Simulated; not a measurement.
# linear Nb chain under tension and compression

Wanted: energy, moment and open channels of the linear Nb chain from 12 % compression to 30 % stretch.

Main program and level: unnamed code; DFT RPBE, plane waves, PAW; relaxation of a chain's period, in the first sound run; inputs show where later runs differ.

This is a report of a sequence of runs, with most program output left out.

### 1. Starting point

The cell holds 1 atom: 1 Nb. Its edges and angles: a = 7.500 Å, b = 7.500 Å, c = 3.050 Å, α = 90.0°, β = 90.0°, γ = 90.0°. Vacuum lies along a and b. The structure's axis is c.

### 2. Relaxing the period

Band widths follow the bond lengths, so the chain is relaxed first. The atoms and the third cell vector are free; the box across stays fixed as vacuum. Moments are seeded so that a magnetic state can form if it lies lower. A Fermi-Dirac smearing is set since the result may be a metal. The pressure printed is a third of the stress's trace over the whole box, vacuum included; only the stress along the axis is relaxed.

The input, input.yaml:

```yaml
crystal:
  lattice:
    - [7.5, 0.0, 0.0]
    - [0.0, 7.5, 0.0]
    - [0.0, 0.0, 3.0504]
  atoms:
    - { symbol: Nb, position: [0.5, 0.5, 0.0], spin: 2.0 }
magnetization:
  spin_polarized: true
kpoints:
  mp_grid: { grid: [1, 1, 27] }
scf:
  occupations: { method: fermi_dirac, width: 0.05 }
hamiltonian:
  xc: rpbe
relax:
  cell: { fix: [a, b, alpha, beta, gamma] }
  max_steps: 60
```

Run with:

```
> dft run input.yaml --threads 4 --pin off --max-ram 8192MiB --backend cpu --events-out ev --progress --plain --runs-dir out
```

It took 17 s on 4 threads of Arm Neoverse V1, shared host; peak memory 0.43 GiB; 59 s of CPU time.

Step by step:

| step | energy less that of the first step (eV) | largest force component (eV/Å) | pressure (GPa) | volume (Å³) |
| --- | --- | --- | --- | --- |
| 1 | 0.0000 | 0.0000 | -0.82 | 171.58 |
| 2 | -0.0580 | 0.0000 | -0.54 | 165.83 |
| 3 | -0.1881 | 0.0000 | -1.68 | 157.92 |
| 4 | -0.4508 | 0.0000 | -1.87 | 149.56 |
| 5 | -0.6726 | 0.0000 | -1.32 | 141.19 |
| 6 | -0.7653 | 0.0000 | -0.17 | 132.83 |
| 7 | -0.7658 | 0.0000 | -0.17 | 133.29 |
| 8 | -0.7518 | 0.0000 | -0.76 | 136.43 |
| 9 | -0.7660 | 0.0000 | -0.25 | 133.83 |
| 10 | -0.7661 | 0.0000 | -0.22 | 133.64 |
| 11* | -0.7656 | 0.0000 | -0.22 | 133.64 |

Relaxation steps marked * repeat the geometry before them on a plane-wave basis chosen anew for their cell, so energy and pressure can jump there. Relaxation step 8 was tried and not accepted.

| cell as run | before | after | change |
| --- | --- | --- | --- |
| c (Å) | 3.050 | 2.376 | -22.1 % |

The relaxed structure:

```
Nb
1.0
     7.50000    0.00000    0.00000
     0.00000    7.50000    0.00000
     0.00000    0.00000    2.37585
Nb
1
Direct
  0.50000 0.50000 0.00000
```

This step gave:

| Quantity | Value |
| --- | --- |
| energy at zero smearing | -4555.0600 eV |
| total moment | 1.331 μB |
| absolute moment | 1.331 μB |
| cell length along the wire | 2.376 Å |

Site moment by atom:

| atom | site moment (μB) |
| --- | --- |
| Nb1 | 0.618 |

The cell's length comes to 2.376 Å with an absolute moment of 1.33 μB a cell. That is -22 % against the start, more than a small adjustment.

The cell shrank by 22.1 % in its periodic edges.

### 3. The chain at a fixed length, period over the relaxed period 0.88, k-mesh 1×1×39

This step: DFT RPBE, plane waves, PAW; channels and complex bands of a perfect chain.

The period is set to 0.88 times the relaxed one: shorter bonds widen the bands.

The cell differs from the one that the last finished run ended in (c 2.376 → 2.091 Å).

input.yaml, the sections that differ from step 2:

```yaml
crystal:
  lattice:
    - [7.5, 0.0, 0.0]
    - [0.0, 7.5, 0.0]
    - [0.0, 0.0, 2.0907509746]
  atoms:
    - { symbol: Nb, position: [0.5, 0.5, 0.0], spin: 0.62 }
kpoints:
  mp_grid: { grid: [1, 1, 39] }
output:
  transmission:
    e_range: [-2, 2]
    de: 0.035
    kmesh: [1, 1]
    reduced_basis: true
    leads: [[0, 0]]
  stress: true
# magnetization, scf, hamiltonian: as in step 2
# relax: removed
```

Elapsed: 26 s, on 4 threads; peak memory 0.49 GiB; 84 s of CPU time.

This step gave:

```
energy at zero smearing                                   : -4554.5754 eV
channels at the energy nearest the Fermi level, spin up   : 6
channels at the energy nearest the Fermi level, spin down : 6
conductance of the lead as this run defines it            : 6.000 G₀
band gap                                                  : 0 eV
```

Table of open channels of the lead by energy, zero at the Fermi level:

| energy (eV) | spin up | spin down |
| --- | --- | --- |
| -2.00 | 3 | 3 |
| -1.90 | 3 | 3 |
| -1.79 | 3 | 3 |
| -1.69 | 3 | 3 |
| -1.58 | 3 | 3 |
| -1.48 | 3 | 3 |
| -1.37 | 4 | 4 |
| -1.23 | 4 | 4 |
| -1.12 | 4 | 4 |
| -1.02 | 4 | 4 |
| -0.92 | 4 | 4 |
| -0.81 | 4 | 4 |
| -0.70 | 6 | 6 |
| -0.60 | 6 | 6 |
| -0.49 | 6 | 6 |
| -0.39 | 6 | 6 |
| -0.28 | 6 | 6 |
| -0.18 | 6 | 6 |
| -0.07 | 6 | 6 |
| -0.01 | 6 | 6 |
| 0.07 | 6 | 6 |
| 0.17 | 6 | 6 |
| 0.28 | 6 | 6 |
| 0.38 | 6 | 6 |
| 0.48 | 6 | 6 |
| 0.59 | 6 | 6 |
| 0.69 | 6 | 6 |
| 0.80 | 6 | 6 |
| 0.91 | 6 | 6 |
| 1.01 | 6 | 6 |
| 1.11 | 6 | 6 |
| 1.22 | 6 | 6 |
| 1.36 | 6 | 6 |
| 1.47 | 6 | 6 |
| 1.57 | 6 | 6 |
| 1.68 | 6 | 6 |
| 1.78 | 6 | 6 |
| 1.89 | 6 | 6 |
| 1.99 | 6 | 6 |

At the computed energy nearest the Fermi level there are 6 spin-up and 6 spin-down channels, and the thermal average gives 6.00 G₀.

### 4. The chain at a fixed length, period over the relaxed period 0.92, k-mesh 1×1×37

The period is set to 0.92 times the relaxed one: shorter bonds widen the bands.

The cell differs from the one that the last finished run ended in (c 2.091 → 2.186 Å).

input.yaml, as its differences from that of step 3:

```diff
@@ -4,3 +4,3 @@
     - [0.0, 7.5, 0.0]
-    - [0.0, 0.0, 2.0907509746]
+    - [0.0, 0.0, 2.1857851099]
   atoms:
@@ -10,3 +10,3 @@
 kpoints:
-  mp_grid: { grid: [1, 1, 39] }
+  mp_grid: { grid: [1, 1, 37] }
 scf:
```

The job ended after 24 s (4 threads; peak memory 0.46 GiB).

At the computed energy nearest the Fermi level there are 6 spin-up and 6 spin-down channels, and the thermal average gives 6.00 G₀.

### 5. The chain at a fixed length, period over the relaxed period 0.96, k-mesh 1×1×36

The period is set to 0.96 times the relaxed one: shorter bonds widen the bands.

The cell differs from the one that the last finished run ended in (c 2.186 → 2.281 Å).

input.yaml, as its differences from that of step 4:

```diff
@@ -4,3 +4,3 @@
     - [0.0, 7.5, 0.0]
-    - [0.0, 0.0, 2.1857851099]
+    - [0.0, 0.0, 2.2808192451]
   atoms:
@@ -10,3 +10,3 @@
 kpoints:
-  mp_grid: { grid: [1, 1, 37] }
+  mp_grid: { grid: [1, 1, 36] }
 scf:
```

It took 22 s on 4 threads; peak memory 0.47 GiB.

At the computed energy nearest the Fermi level there are 6 spin-up and 6 spin-down channels, and the thermal average gives 6.00 G₀.

### 6. The chain at a fixed length, period over the relaxed period 1, k-mesh 1×1×34

The period is set to 1.0 times the relaxed one, as the point of reference.

input.yaml, as its differences from that of step 5:

```diff
@@ -4,3 +4,3 @@
     - [0.0, 7.5, 0.0]
-    - [0.0, 0.0, 2.2808192451]
+    - [0.0, 0.0, 2.3758533803]
   atoms:
@@ -10,3 +10,3 @@
 kpoints:
-  mp_grid: { grid: [1, 1, 36] }
+  mp_grid: { grid: [1, 1, 34] }
 scf:
```

Wall time 24 s (4 threads); peak memory 0.47 GiB.

At the computed energy nearest the Fermi level there are 6 spin-up and 5 spin-down channels, and the thermal average gives 5.50 G₀.

Between step 3 and this run (period over the relaxed period 1 and k-mesh 1×1×34) the value for the conductance of the lead as this run defines it moves from 6.00 G₀ to 5.50 G₀ (-8 %).

### 7. At a set period, period over the relaxed period 1.04, k-mesh 1×1×33

The period is set to 1.04 times the relaxed one: longer bonds narrow the bands.

The cell differs from the one that the last finished run ended in (c 2.376 → 2.471 Å).

input.yaml, as its differences from that of step 6:

```diff
@@ -4,3 +4,3 @@
     - [0.0, 7.5, 0.0]
-    - [0.0, 0.0, 2.3758533803]
+    - [0.0, 0.0, 2.4708875155]
   atoms:
@@ -10,3 +10,3 @@
 kpoints:
-  mp_grid: { grid: [1, 1, 34] }
+  mp_grid: { grid: [1, 1, 33] }
 scf:
```

Run time: 31 s. Hardware: 4 threads; peak memory 0.54 GiB; 1.7 min of CPU time.

At the computed energy nearest the Fermi level there are 6 spin-up and 4 spin-down channels, and the thermal average gives 5.00 G₀. The change of length costs 0.051 eV a cell and leaves an absolute moment of 1.49 μB a cell.

For the conductance of the lead as this run defines it, step 3 gave 6.00 G₀; this run, with period over the relaxed period 1.04 and k-mesh 1×1×33, gives 5.00 G₀ (-17 %).

### 8. The chain at a fixed length, period over the relaxed period 1.08, k-mesh 1×1×32

The period is set to 1.08 times the relaxed one: longer bonds narrow the bands.

The cell differs from the one that the last finished run ended in (c 2.471 → 2.566 Å).

input.yaml, as its differences from that of step 7:

```diff
@@ -4,3 +4,3 @@
     - [0.0, 7.5, 0.0]
-    - [0.0, 0.0, 2.4708875155]
+    - [0.0, 0.0, 2.5659216507]
   atoms:
@@ -10,3 +10,3 @@
 kpoints:
-  mp_grid: { grid: [1, 1, 33] }
+  mp_grid: { grid: [1, 1, 32] }
 scf:
```

Wall time 30 s (4 threads); peak memory 0.54 GiB.

At the computed energy nearest the Fermi level there are 6 spin-up and 4 spin-down channels, and the thermal average gives 5.00 G₀. The change of length costs 0.167 eV a cell and leaves an absolute moment of 1.62 μB a cell.

Between step 3 and this run (period over the relaxed period 1.08 and k-mesh 1×1×32) the value for the conductance of the lead as this run defines it moves from 6.00 G₀ to 5.00 G₀ (-17 %).

### 9. At a set period, period over the relaxed period 1.13, k-mesh 1×1×30

The period is set to 1.13 times the relaxed one: longer bonds narrow the bands.

The cell differs from the one that the last finished run ended in (c 2.566 → 2.685 Å).

input.yaml, as its differences from that of step 8:

```diff
@@ -4,3 +4,3 @@
     - [0.0, 7.5, 0.0]
-    - [0.0, 0.0, 2.5659216507]
+    - [0.0, 0.0, 2.6847143197]
   atoms:
@@ -10,3 +10,3 @@
 kpoints:
-  mp_grid: { grid: [1, 1, 32] }
+  mp_grid: { grid: [1, 1, 30] }
 scf:
```

Wall time 27 s (4 threads); peak memory 0.52 GiB.

Open channels of the lead against energy, zero at the Fermi level:

| energy (eV) | spin up | spin down |
| --- | --- | --- |
| -2.000 | 1 | 1 |
| -1.790 | 3 | 1 |
| -1.615 | 3 | 1 |
| -1.405 | 4 | 1 |
| -1.195 | 4 | 1 |
| -0.985 | 4 | 3 |
| -0.810 | 4 | 3 |
| -0.600 | 6 | 3 |
| -0.390 | 6 | 3 |
| -0.215 | 6 | 4 |
| -0.005 | 6 | 4 |
| 0.205 | 6 | 4 |
| 0.415 | 6 | 4 |
| 0.590 | 4 | 4 |
| 0.800 | 4 | 6 |
| 1.010 | 4 | 6 |
| 1.185 | 4 | 6 |
| 1.395 | 3 | 6 |
| 1.605 | 3 | 6 |
| 1.815 | 1 | 6 |

At the computed energy nearest the Fermi level there are 6 spin-up and 4 spin-down channels, and the thermal average gives 5.00 G₀. The change of length costs 0.370 eV a cell and leaves an absolute moment of 1.89 μB a cell.

### 10. At a set period, period over the relaxed period 1.2, k-mesh 1×1×29

The period is set to 1.2 times the relaxed one: longer bonds narrow the bands.

The cell differs from the one that the last finished run ended in (c 2.685 → 2.851 Å).

input.yaml, as its differences from that of step 9:

```diff
@@ -4,3 +4,3 @@
     - [0.0, 7.5, 0.0]
-    - [0.0, 0.0, 2.6847143197]
+    - [0.0, 0.0, 2.8510240563]
   atoms:
@@ -10,3 +10,3 @@
 kpoints:
-  mp_grid: { grid: [1, 1, 30] }
+  mp_grid: { grid: [1, 1, 29] }
 scf:
```

The job ended after 27 s (4 threads; peak memory 0.52 GiB; 97 s of CPU time).

At the computed energy nearest the Fermi level there are 6 spin-up and 3 spin-down channels, and the thermal average gives 4.51 G₀. The change of length costs 0.656 eV a cell and leaves an absolute moment of 2.78 μB a cell.

For the conductance of the lead as this run defines it, step 3 gave 6.00 G₀; this run, with period over the relaxed period 1.2 and k-mesh 1×1×29, gives 4.51 G₀ (-25 %).

### 11. At a set period, period over the relaxed period 1.3, k-mesh 1×1×26

The period is set to 1.3 times the relaxed one: longer bonds narrow the bands.

The cell differs from the one that the last finished run ended in (c 2.851 → 3.089 Å).

input.yaml, as its differences from that of step 10:

```diff
@@ -4,3 +4,3 @@
     - [0.0, 7.5, 0.0]
-    - [0.0, 0.0, 2.8510240563]
+    - [0.0, 0.0, 3.0886093944]
   atoms:
@@ -10,3 +10,3 @@
 kpoints:
-  mp_grid: { grid: [1, 1, 29] }
+  mp_grid: { grid: [1, 1, 26] }
 scf:
```

Elapsed: 23 s, on 4 threads; peak memory 0.44 GiB; 79 s of CPU time.

The open channels of the lead by energy, zero at the Fermi level:

| energy (eV) | spin up | spin down |
| --- | --- | --- |
| -2.000 | 1 | 0 |
| -1.895 | 1 | 0 |
| -1.790 | 1 | 0 |
| -1.685 | 1 | 0 |
| -1.615 | 1 | 0 |
| -1.510 | 3 | 1 |
| -1.405 | 3 | 1 |
| -1.300 | 3 | 1 |
| -1.195 | 3 | 1 |
| -1.090 | 4 | 1 |
| -0.985 | 4 | 1 |
| -0.915 | 4 | 1 |
| -0.810 | 4 | 1 |
| -0.705 | 4 | 1 |
| -0.600 | 5 | 1 |
| -0.495 | 6 | 1 |
| -0.390 | 6 | 1 |
| -0.285 | 6 | 1 |
| -0.215 | 6 | 1 |
| -0.110 | 6 | 1 |
| -0.005 | 6 | 1 |
| 0.100 | 4 | 1 |
| 0.205 | 4 | 1 |
| 0.310 | 3 | 1 |
| 0.415 | 3 | 1 |
| 0.485 | 3 | 1 |
| 0.590 | 3 | 3 |
| 0.695 | 3 | 4 |
| 0.800 | 3 | 4 |
| 0.905 | 3 | 4 |
| 1.010 | 3 | 4 |
| 1.115 | 3 | 4 |
| 1.185 | 3 | 4 |
| 1.290 | 1 | 4 |
| 1.395 | 1 | 4 |
| 1.500 | 1 | 4 |
| 1.605 | 1 | 4 |
| 1.710 | 3 | 5 |
| 1.815 | 3 | 6 |
| 1.885 | 2 | 6 |

At the computed energy nearest the Fermi level there are 6 spin-up and 1 spin-down channels, and the thermal average gives 3.17 G₀. The change of length costs 0.807 eV a cell and leaves an absolute moment of 4.03 μB a cell.

Between step 3 and this run (period over the relaxed period 1.3 and k-mesh 1×1×26) the value for the conductance of the lead as this run defines it moves from 6.00 G₀ to 3.17 G₀ (-47 %).

### 12. The series together

Times are for 4 threads of Arm Neoverse V1, shared host. Results by setting:

| no. | period over the relaxed period | conductance of the lead as this run defines it (G₀) | absolute moment (μB) | energy at zero smearing less the lowest (eV) | time | memory (GiB) |
| --- | --- | --- | --- | --- | --- | --- |
| 1 | 0.88 | 6.000 | 0 | 0.4890 | 26 s | 0.49 |
| 2 | 0.92 | 6.000 | 0 | 0.1547 | 24 s | 0.46 |
| 3 | 0.96 | 6.000 | 0 | 0 | 22 s | 0.47 |
| 4 | 1 | 5.502 | 0.9409 | 5.98e-4 | 24 s | 0.47 |
| 5 | 1.04 | 5.000 | 1.493 | 0.05151 | 31 s | 0.54 |
| 6 | 1.08 | 5.000 | 1.616 | 0.1672 | 30 s | 0.54 |
| 7 | 1.13 | 5.000 | 1.893 | 0.3701 | 27 s | 0.52 |
| 8 | 1.2 | 4.505 | 2.775 | 0.6569 | 27 s | 0.52 |
| 9 | 1.3 | 3.173 | 4.035 | 0.8072 | 23 s | 0.44 |

### 13. The same system on other settings

This step: DFT RPBE, plane waves, PAW; channels and complex bands of a perfect chain; changed: magnetization = {"spin_polarized": true, "initial_magnetization": 1}, scf.max_iter = 50.

The input of the run at the relaxed period is made doubtful on purpose.

input.yaml, the sections that differ from step 11:

```yaml
crystal:
  lattice:
    - [7.5, 0.0, 0.0]
    - [0.0, 7.5, 0.0]
    - [0.0, 0.0, 2.3758533803]
  atoms:
    - { symbol: Nb, position: [0.5, 0.5, 0.0], spin: 0.62 }
magnetization:
  spin_polarized: true
  initial_magnetization: 1
kpoints:
  mp_grid: { grid: [1, 1, 34] }
scf:
  occupations: { method: fermi_dirac, width: 0.05 }
  max_iter: 50
# hamiltonian, output: as in step 11
```

Wall time 0.01 s (4 threads); peak memory 0.06 GiB.

The program refused the input before any cycle.

The program's message: “Error: inconsistent input (crystal.atoms[].spin, magnetization.initial_magnetization): Σ_i spin_i = 0.620000 μB but magnetization.initial_magnetization = 1.000000 μB (|Δ| = 3.80e-1 > 1e-4); adjust per …”

The change that led to it: magnetization.

### 14. What came out

| Item | Value |
| --- | --- |
| relaxed cell length | 2.376 Å |
| conductance at period × 0.88 | 6.00 G₀ |
| conductance at period × 1.0 | 5.50 G₀ |
| conductance at period × 1.13 | 5.00 G₀ |
| conductance at period × 1.3 | 3.17 G₀ |
| absolute moment at period × 0.88 | 0 μB |
| absolute moment at period × 1.0 | 0.941 μB |
| absolute moment at period × 1.3 | 4.03 μB |

**Reading.** In these runs no moment survives at the shortest period, and one is present from a factor of 1.0 on: longer bonds narrow the bands, which favours exchange splitting. The conductance goes from 6.00 G₀ at the shortest period to 3.17 G₀ at the longest, while the magnetic state changes too. The relaxation ended on 1.33 μB and the later run at its final period on 0.94 μB; the two differ in mesh and start, so the moment is sensitive to these here. Transport is coherent and elastic here: the atoms are frozen, so scattering by vibrations plays no part. No search over magnetic orders was made; another may lie lower. For the perfect chain only parallel moments were started; its antiparallel and spiral orders were not tested. Conductances of a perfect chain off the multiples of half a G0 come from band edges within the thermal window; the square box also splits pairs of bands that an isolated chain keeps degenerate, which moves such edges. The lead's cell of one atom keeps the chain straight and evenly spaced; a zigzag or dimerised form may lie lower.

[Logs are printed without paths, hosts, clocks, repeated set-up lines and the standing remarks that a program may print on its own settings, such as how far it seeks lower states.]

[Hosts, paths, dates, database ids (printed as entryN), source tags and the programs' standing remarks are cut or masked in the printed files.]
